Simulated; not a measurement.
# Hf/AlN/ZrN: conductance against the thickness of the layer, part 6 of 7

Aim: the conductance of Hf/AlN/ZrN junctions as the barrier thickens. The lower electrode is Hf hcp(0001), the upper one ZrN rock salt(111); the barrier is AlN zinc blende(111) (whole bilayers). In the first transport cell, after relaxation, the nearest pair of electrode and barrier is Hf–N at 2.48 Å, at a slant, at the lower face and Zr–Al at 3.27 Å, at a slant, at the upper one. All share a net of side 3.111 Å, which strains the lower electrode by -2.8 %, the upper one by -4.4 % and the barrier by +0.0 %, against typed lattice constants near PBE's. The first steps treat the bulk electrodes alone.

PBE DFT, plane waves, PAW files (the session's first sound run).

So far, transmission at the Fermi level (a spin, zone mean): step 5 (the open system: T(E)) 2.5e-4; step 6 (conductance on a fine mesh, atomic planes in the barrier 4, gap between the …) 0.00657; step 7 (conductance, 32 atoms) 4.3e-4. Also channels of the lower lead: step 5 0.542; step 7 0.613.

**10. Conductance, 40 atoms**

Level of this step: PBE DFT, plane waves, PAW files; ballistic transmission by layer matching between semi-infinite leads.

System of this step: Hf/AlN/ZrN. The cell holds 40 atoms: 11 Hf, 14 N, 7 Al and 8 Zr. Cell: a = 3.111 Å, b = 3.111 Å, c = 79.480 Å, α = 90.0°, β = 90.0°, γ = 120.0°. Regions: left electrode, 11 atoms (11 Hf); barrier, 14 atoms (7 N and 7 Al); right electrode, 15 atoms (8 Zr and 7 N). Vacuum lies along c.

Barrier layers are added or taken out in the middle, and the relaxed faces stay.

input.yaml

```yaml
crystal:
  lattice:
    - [3.111, 0.0, 0.0]
    - [-1.5555, 2.6942050312, 0.0]
    - [0.0, 0.0, 79.479787703]
  atoms:
    - { symbol: Hf, position: [0.0, 0.0, 0.0880727063] }
    - { symbol: Hf, position: [0.33333333, 0.66666667, 0.1206673696] }
    - { symbol: Hf, position: [0.0, 0.0, 0.1532620329] }
    - { symbol: Hf, position: [0.33333333, 0.66666667, 0.1858566962] }
    - { symbol: Hf, position: [0.0, 0.0, 0.2184513595] }
    - { symbol: Hf, position: [0.33333333, 0.66666667, 0.2510460228] }
    - { symbol: Hf, position: [0.0, 0.0, 0.2836406861] }
    - { symbol: Hf, position: [0.33333333, 0.66666667, 0.3162353494] }
    - { symbol: Hf, position: [0.0, 0.0, 0.3488300126] }
    - { symbol: Hf, position: [0.33333333, 0.66666667, 0.3814246759] }
    - { symbol: Hf, position: [0.0, 0.0, 0.413626029] }
    - { symbol: "N", position: [0.33333333, 0.66666667, 0.4351036738] }
    - { symbol: Al, position: [0.66666667, 0.33333333, 0.444325264] }
    - { symbol: "N", position: [0.66666667, 0.33333333, 0.4676956591] }
    - { symbol: Al, position: [0.0, 0.0, 0.4763757448] }
    - { symbol: "N", position: [0.0, 0.0, 0.4998202114] }
    - { symbol: Al, position: [0.33333333, 0.66666667, 0.5085002971] }
    - { symbol: "N", position: [0.33333333, 0.66666667, 0.5319447636] }
    - { symbol: Al, position: [0.66666667, 0.33333333, 0.5406248493] }
    - { symbol: "N", position: [0.66666667, 0.33333333, 0.5640693159] }
    - { symbol: Al, position: [0.0, 0.0, 0.5727494016] }
    - { symbol: "N", position: [0.0, 0.0, 0.5961938681] }
    - { symbol: Al, position: [0.33333333, 0.66666667, 0.6048739538] }
    - { symbol: "N", position: [0.33333333, 0.66666667, 0.6283184203] }
    - { symbol: Al, position: [0.66666667, 0.33333333, 0.637692487] }
    - { symbol: Zr, position: [0.0, 0.0, 0.672035326] }
    - { symbol: "N", position: [0.33333333, 0.66666667, 0.687205639] }
    - { symbol: Zr, position: [0.66666667, 0.33333333, 0.7044919202] }
    - { symbol: "N", position: [0.0, 0.0, 0.7217782013] }
    - { symbol: Zr, position: [0.33333333, 0.66666667, 0.7390644824] }
    - { symbol: "N", position: [0.66666667, 0.33333333, 0.7563507635] }
    - { symbol: Zr, position: [0.0, 0.0, 0.7736370447] }
    - { symbol: "N", position: [0.33333333, 0.66666667, 0.7909233258] }
    - { symbol: Zr, position: [0.66666667, 0.33333333, 0.8082096069] }
    - { symbol: "N", position: [0.0, 0.0, 0.8254958881] }
    - { symbol: Zr, position: [0.33333333, 0.66666667, 0.8427821692] }
    - { symbol: "N", position: [0.66666667, 0.33333333, 0.8600684503] }
    - { symbol: Zr, position: [0.0, 0.0, 0.8773547314] }
    - { symbol: "N", position: [0.33333333, 0.66666667, 0.8946410126] }
    - { symbol: Zr, position: [0.66666667, 0.33333333, 0.9119272937] }
kpoints:
  mp_grid: { grid: [12, 12, 1] }
scf:
  occupations: { method: fermi_dirac, width: 0.1 }
  max_iter: 150
hamiltonian:
  xc: pbe
output:
  transmission:
    kmesh: [30, 30]
    e_range: [-0.26, 0.27]
    de: 0.0375
    leads: [[4, 6], [32, 34]]
```

Command:

```
$ dft run input.yaml --threads 4 --pin off --max-ram 12288MiB --backend cpu --events-out ev --progress --plain --runs-dir out
```

Numbers of over 12 decimals in the logs are rounded to 6 here.

The program printed:

```text
Engine: dft, x86_64-unknown-linux-gnu
Pseudopotentials: kind: paw
Pseudopotential: Hf, paw, valence charge 26, recommended cutoff 420 eV (normal), Hf.paw
Pseudopotential: N, paw, valence charge 5, recommended cutoff 420 eV (normal), N.paw
Pseudopotential: Al, paw, valence charge 3, recommended cutoff 420 eV (normal), Al.paw
Pseudopotential: Zr, paw, valence charge 12, recommended cutoff 420 eV (normal), Zr.paw
Functional definition: PBE
  parameter kappa = 0.804
  parameter beta = 0.066725
  exchange = pbe_x(kappa = kappa, mu = beta*pi^2/3)
  correlation = pbe_c(beta = beta)
Crystal: 40 atoms, lattice volume = 666.173 Å³
Basis set: ecut = 420 eV, 12937 PW (Γ)
Bands: 284, of which v1, the nominal top of the filled ones, is band 237 counted from 1 (236 counted from 0)
Symmetry: 6 space group operations
Space group: P3m1 (ITA 156), of the structure as read, at distance tolerance 8.7e-5 Å
k-points: 19 of 144 (time reversal used)
Non-local potential: Hf, projectors of the file, l = 0: 3, l = 1: 2, l = 2: 2, l = 3: 3
Non-local potential: N, projectors of the file, l = 0: 2, l = 1: 2, l = 2: 1
Non-local potential: Al, projectors of the file, l = 0: 2, l = 1: 2, l = 2: 1
Non-local potential: Zr, projectors of the file, l = 0: 3, l = 1: 2, l = 2: 2, l = 3: 2
PAW form: soft (Blöchl's): semilocal exchange-correlation on the pseudo side does not see the compensation charge
PAW one-centre angular grid: Hf, 590 points (default); XC on 64 Gauss nodes
PAW one-centre angular grid: N, 110 points (default); XC on 64 Gauss nodes
PAW one-centre angular grid: Al, 110 points (default); XC on 64 Gauss nodes
PAW one-centre angular grid: Zr, 590 points (default); XC on 64 Gauss nodes
Initial density: superposition of atomic densities (neutral atoms: chi_scale 0, normalization atom), corrected by the library's trained network
Initial wavefunctions: pseudopotential atomic-orbital guess
Functional: x = pbe(κ = 0.804, μ = 0.219515), c = pbe(β = 0.066725)
SCF iter   1: F=—  HF=-215586.050844 eV  |F-HF|=—  |Δ(HF+E_count)|=         —  Δρ=1.91e-2  dr2=1.81e3  ethr=1.77e-3  ⟨swp⟩=7.2  Hψ=21415  notcnv=0  defer=71
preconditioner: auto → LDOS  [metal: Δε(μ)=0.014 eV  Ē_g=16.005 eV  σ=0.100 eV  W_gap=0.03  n_scr=226 (ndim 8)  ℏωp=30.0 eV  f_vac=0.133  D(μ)=18.02/eV (n_scr^D=54)  β→1.0]
SCF iter   2: F=—  HF=-215583.721553 eV  |F-HF|=—  |Δ(HF+E_count)|=    2.33e0  Δρ=7.74e-3  dr2=4.15e1  ethr=1.77e-3  ⟨swp⟩=4.4  Hψ=8115  notcnv=0  defer=126
SCF iter   3: F=—  HF=-215583.461113 eV  |F-HF|=—  |Δ(HF+E_count)|=   2.60e-1  Δρ=2.60e-3  dr2=1.01e0  ethr=1.77e-3  ⟨swp⟩=3.3  Hψ=6958  notcnv=0  defer=100
SCF iter   4: F=—  HF=-215583.445178 eV  |F-HF|=—  |Δ(HF+E_count)|=   1.59e-2  Δρ=2.17e-3  dr2=1.72e-1  ethr=2.14e-4  ⟨swp⟩=3.6  Hψ=10597  notcnv=0  defer=118
SCF iter   5: F=—  HF=-215583.442085 eV  |F-HF|=—  |Δ(HF+E_count)|=   3.09e-3  Δρ=2.30e-3  dr2=8.16e-2  ethr=3.63e-5  ⟨swp⟩=3.1  Hψ=11163  notcnv=0  defer=116
SCF iter   6: F=—  HF=-215583.428962 eV  |F-HF|=—  |Δ(HF+E_count)|=   1.31e-2  Δρ=7.97e-4  dr2=1.26e-2  ethr=1.73e-5  ⟨swp⟩=2.3  Hψ=8278  notcnv=0  defer=116
SCF iter   7: F=—  HF=-215583.427488 eV  |F-HF|=—  |Δ(HF+E_count)|=   1.47e-3  Δρ=2.33e-4  dr2=1.93e-3  ethr=2.66e-6  ⟨swp⟩=2.6  Hψ=8499  notcnv=0  defer=116
SCF iter   8: F=—  HF=-215583.427259 eV  |F-HF|=—  |Δ(HF+E_count)|=   2.29e-4  Δρ=6.21e-5  dr2=1.55e-4  ethr=4.08e-7  ⟨swp⟩=2.9  Hψ=8360  notcnv=0  defer=116
SCF iter   9: F=—  HF=-215583.427269 eV  |F-HF|=—  |Δ(HF+E_count)|=   9.55e-6  Δρ=2.96e-5  dr2=3.46e-5  ethr=3.28e-8  ⟨swp⟩=2.8  Hψ=8897  notcnv=0  defer=116
SCF iter  10: F=—  HF=-215583.427151 eV  |F-HF|=—  |Δ(HF+E_count)|=   1.18e-4  Δρ=1.25e-5  dr2=1.38e-5  ethr=7.32e-9  ⟨swp⟩=2.2  Hψ=7636  notcnv=0  defer=114
```

The job ended after 7.8 min (4 threads of AMD EPYC 7571, shared host; peak memory 5.1 GiB).

Residual by cycle:

cycle, log10 residual and a bar from the least value:
```
        1        3.3 ##############################
        2        1.6 ########################
        3        0.0 ##################
        4       -0.8 ###############
        5       -1.1 ##############
        6       -1.9 ###########
        7       -2.7 ########
        8       -3.8 ####
        9       -4.5 #
       10       -4.9
```

The run was cut off at its time limit.

After 10 cycles the residual stands at 1.4e-5.

**11. Conductance, 42 atoms**

System of this step: Hf/AlN/ZrN. The cell holds 42 atoms: 11 Hf, 15 N, 8 Al and 8 Zr. Its edges and angles: a = 3.111 Å, b = 3.111 Å, c = 82.033 Å, α = 90.0°, β = 90.0°, γ = 120.0°. Regions: left electrode, 11 atoms (11 Hf); barrier, 16 atoms (8 N and 8 Al); right electrode, 15 atoms (8 Zr and 7 N). Vacuum lies along c.

Barrier layers are added or taken out in the middle, and the relaxed faces stay.

input.yaml

```yaml
crystal:
  lattice:
    - [3.111, 0.0, 0.0]
    - [-1.5555, 2.6942050312, 0.0]
    - [0.0, 0.0, 82.0330402956]
  atoms:
    - { symbol: Hf, position: [0.0, 0.0, 0.085331471] }
    - { symbol: Hf, position: [0.33333333, 0.66666667, 0.1169116357] }
    - { symbol: Hf, position: [0.0, 0.0, 0.1484918003] }
    - { symbol: Hf, position: [0.33333333, 0.66666667, 0.1800719649] }
    - { symbol: Hf, position: [0.0, 0.0, 0.2116521296] }
    - { symbol: Hf, position: [0.33333333, 0.66666667, 0.2432322942] }
    - { symbol: Hf, position: [0.0, 0.0, 0.2748124589] }
    - { symbol: Hf, position: [0.33333333, 0.66666667, 0.3063926235] }
    - { symbol: Hf, position: [0.0, 0.0, 0.3379727882] }
    - { symbol: Hf, position: [0.33333333, 0.66666667, 0.3695529528] }
    - { symbol: Hf, position: [0.0, 0.0, 0.4007520489] }
    - { symbol: "N", position: [0.33333333, 0.66666667, 0.4215612088] }
    - { symbol: Al, position: [0.66666667, 0.33333333, 0.4304957798] }
    - { symbol: "N", position: [0.66666667, 0.33333333, 0.4531387787] }
    - { symbol: Al, position: [0.0, 0.0, 0.4615486995] }
    - { symbol: "N", position: [0.0, 0.0, 0.4842634644] }
    - { symbol: Al, position: [0.33333333, 0.66666667, 0.4926733852] }
    - { symbol: "N", position: [0.33333333, 0.66666667, 0.5153881501] }
    - { symbol: Al, position: [0.66666667, 0.33333333, 0.5237980708] }
    - { symbol: "N", position: [0.66666667, 0.33333333, 0.5465128357] }
    - { symbol: Al, position: [0.0, 0.0, 0.5549227565] }
    - { symbol: "N", position: [0.0, 0.0, 0.5776375214] }
    - { symbol: Al, position: [0.33333333, 0.66666667, 0.5860474422] }
    - { symbol: "N", position: [0.33333333, 0.66666667, 0.608762207] }
    - { symbol: Al, position: [0.66666667, 0.33333333, 0.6171721278] }
    - { symbol: "N", position: [0.66666667, 0.33333333, 0.6398868927] }
    - { symbol: Al, position: [0.0, 0.0, 0.6489691945] }
    - { symbol: Zr, position: [0.33333333, 0.66666667, 0.6822431234] }
    - { symbol: "N", position: [0.66666667, 0.33333333, 0.6969412652] }
    - { symbol: Zr, position: [0.0, 0.0, 0.7136895162] }
    - { symbol: "N", position: [0.33333333, 0.66666667, 0.7304377673] }
    - { symbol: Zr, position: [0.66666667, 0.33333333, 0.7471860184] }
    - { symbol: "N", position: [0.0, 0.0, 0.7639342694] }
    - { symbol: Zr, position: [0.33333333, 0.66666667, 0.7806825205] }
    - { symbol: "N", position: [0.66666667, 0.33333333, 0.7974307716] }
    - { symbol: Zr, position: [0.0, 0.0, 0.8141790226] }
    - { symbol: "N", position: [0.33333333, 0.66666667, 0.8309272737] }
    - { symbol: Zr, position: [0.66666667, 0.33333333, 0.8476755247] }
    - { symbol: "N", position: [0.0, 0.0, 0.8644237758] }
    - { symbol: Zr, position: [0.33333333, 0.66666667, 0.8811720269] }
    - { symbol: "N", position: [0.66666667, 0.33333333, 0.8979202779] }
    - { symbol: Zr, position: [0.0, 0.0, 0.914668529] }
kpoints:
  mp_grid: { grid: [12, 12, 1] }
scf:
  occupations: { method: fermi_dirac, width: 0.1 }
  max_iter: 150
hamiltonian:
  xc: pbe
output:
  transmission:
    kmesh: [30, 30]
    e_range: [-0.26, 0.27]
    de: 0.0375
    leads: [[4, 6], [34, 36]]
```

The program printed:

```text
Engine: dft, x86_64-unknown-linux-gnu
Pseudopotentials: kind: paw
Pseudopotential: Hf, paw, valence charge 26, recommended cutoff 420 eV (normal), Hf.paw
Pseudopotential: N, paw, valence charge 5, recommended cutoff 420 eV (normal), N.paw
Pseudopotential: Al, paw, valence charge 3, recommended cutoff 420 eV (normal), Al.paw
Pseudopotential: Zr, paw, valence charge 12, recommended cutoff 420 eV (normal), Zr.paw
Functional definition: PBE
  parameter kappa = 0.804
  parameter beta = 0.066725
  exchange = pbe_x(kappa = kappa, mu = beta*pi^2/3)
  correlation = pbe_c(beta = beta)
Crystal: 42 atoms, lattice volume = 687.574 Å³
Basis set: ecut = 420 eV, 13355 PW (Γ)
Bands: 289, of which v1, the nominal top of the filled ones, is band 241 counted from 1 (240 counted from 0)
Symmetry: 6 space group operations
Space group: P3m1 (ITA 156), of the structure as read, at distance tolerance 8.8e-5 Å
k-points: 19 of 144 (time reversal used)
Non-local potential: Hf, projectors of the file, l = 0: 3, l = 1: 2, l = 2: 2, l = 3: 3
Non-local potential: N, projectors of the file, l = 0: 2, l = 1: 2, l = 2: 1
Non-local potential: Al, projectors of the file, l = 0: 2, l = 1: 2, l = 2: 1
Non-local potential: Zr, projectors of the file, l = 0: 3, l = 1: 2, l = 2: 2, l = 3: 2
PAW form: soft (Blöchl's): semilocal exchange-correlation on the pseudo side does not see the compensation charge
PAW one-centre angular grid: Hf, 590 points (default); XC on 64 Gauss nodes
PAW one-centre angular grid: N, 110 points (default); XC on 64 Gauss nodes
PAW one-centre angular grid: Al, 110 points (default); XC on 64 Gauss nodes
PAW one-centre angular grid: Zr, 590 points (default); XC on 64 Gauss nodes
Initial density: superposition of atomic densities (neutral atoms: chi_scale 0, normalization atom), corrected by the library's trained network
Initial wavefunctions: pseudopotential atomic-orbital guess
Functional: x = pbe(κ = 0.804, μ = 0.219515), c = pbe(β = 0.066725)
SCF iter   1: F=—  HF=-216510.453434 eV  |F-HF|=—  |Δ(HF+E_count)|=         —  Δρ=1.96e-2  dr2=2.12e3  ethr=1.77e-3  ⟨swp⟩=7.5  Hψ=22069  notcnv=0  defer=85
preconditioner: auto → LDOS  [metal: Δε(μ)=0.007 eV  Ē_g=15.900 eV  σ=0.100 eV  W_gap=0.02  n_scr=240 (ndim 8)  ℏωp=29.8 eV  f_vac=0.129  D(μ)=18.50/eV (n_scr^D=56)  β→1.0]
SCF iter   2: F=—  HF=-216508.015551 eV  |F-HF|=—  |Δ(HF+E_count)|=    2.44e0  Δρ=8.24e-3  dr2=5.55e1  ethr=1.77e-3  ⟨swp⟩=4.8  Hψ=8863  notcnv=0  defer=124
SCF iter   3: F=—  HF=-216507.640561 eV  |F-HF|=—  |Δ(HF+E_count)|=   3.75e-1  Δρ=2.47e-3  dr2=1.34e0  ethr=1.77e-3  ⟨swp⟩=3.9  Hψ=7575  notcnv=0  defer=92
SCF iter   4: F=—  HF=-216507.636333 eV  |F-HF|=—  |Δ(HF+E_count)|=   4.23e-3  Δρ=2.15e-3  dr2=1.50e-1  ethr=2.78e-4  ⟨swp⟩=3.7  Hψ=11366  notcnv=0  defer=122
SCF iter   5: F=—  HF=-216507.619962 eV  |F-HF|=—  |Δ(HF+E_count)|=   1.64e-2  Δρ=9.69e-4  dr2=4.44e-2  ethr=3.11e-5  ⟨swp⟩=3.1  Hψ=10006  notcnv=0  defer=121
SCF iter   6: F=—  HF=-216507.616813 eV  |F-HF|=—  |Δ(HF+E_count)|=   3.15e-3  Δρ=2.40e-4  dr2=1.10e-2  ethr=9.24e-6  ⟨swp⟩=2.4  Hψ=8030  notcnv=0  defer=119
```

Elapsed: 4.6 min, on 4 threads; peak memory 5.3 GiB.

Residual by cycle:

cycle, log10 residual and a bar from the least value:
```
        1        3.3 ##############################
        2        1.7 #####################
        3        0.1 ############
        4       -0.8 ######
        5       -1.4 ###
        6       -2.0
```

The run was cut off at its time limit.

After 6 cycles the residual stands at 0.011.

(Continued in part 7 of 7.)

[Logs are printed without paths, hosts, clocks, repeated set-up lines and the standing remarks that a program may print on its own settings, such as how far it seeks lower states.]

[Hosts, paths, dates, database ids (printed as entryN), source tags and the programs' standing remarks are cut or masked in the printed files.]
